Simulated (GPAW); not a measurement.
**1T-FeClBr monolayer: simulated STM images**

The cell holds 3 atoms: 1 Br, 1 Fe and 1 Cl. Cell: a = 3.638 Å, b = 3.638 Å, c = 20.892 Å, α = 90.0°, β = 90.0°, γ = 120.0°. Vacuum lies along c.

```
Br Fe Cl
1.0
     3.63835    0.00000    0.00000
    -1.81918    3.15091    0.00000
     0.00000    0.00000   20.89150
Br Fe Cl
1 1 1
Direct
  0.66667 0.33333 0.43080
  0.00000 0.00000 0.50514
  0.33333 0.66667 0.56920
```

```yaml
method: GPAW, PAW setups; slab in vacuum (and 1 further level or step)
program: GPAW 26.7.0
settings_of_one_run: mode pw, cutoff 400 eV, PBE, k mesh (9, 9), fermi-dirac smearing, smearing width 0.05 eV, nbands 160, dipole on, probe 6.8 Å, height 3.5 Å, vac 9 Å, STM (-2, -1, 1.5) V, collinear spin, starting moments 0 4 0 μB
cost: 2 runs, 6.3 min in all on 1 thread of INTEL XEON PLATINUM 8581C at 2.10GHz (Emerald Rapids), shared host (the runs of this entry)
notes: The images are of Tersoff-Hamann type: an s-wave tip, no tip-sample forces, heights closer than in a microscope. The relaxation of atoms and cell ran in a fully periodic cell without the dipole layer, so the atoms of this polar layer felt a small spurious field. One magnetic start was tried; another order may lie lower. The layer’s cell and atoms come from the relaxation; spin-orbit coupling and temperature are left out.
work_function_upper_and_lower_face: 5.391 and 5.155 eV
dipole_along_the_normal: -0.0151 e Å
corrugation_at_minus_2_v: 0.262 Å
corrugation_at_minus_1_v: 0.430 Å as printed, 0.36 Å or less without short-wave noise
corrugation_at_1p5_v: 0.161 Å
```

At -1 V GPAW's map carries short-wave noise, which can't be real at this height: without waves under 1.5 Å it spans 0.36 Å against 0.43 Å printed. The reading below uses the filtered value, which may still be too high. The corrugation at constant current is largest at -1 V, where the tip height varies by 0.36 Å over the cell. Negative sample bias images filled states, positive bias empty ones.

[Logs are printed without paths, hosts, clocks, repeated set-up lines and the standing remarks that a program may print on its own settings, such as how far it seeks lower states.]

[Hosts, paths, dates, database ids (printed as entryN), source tags and the programs' standing remarks are cut or masked in the printed files.]
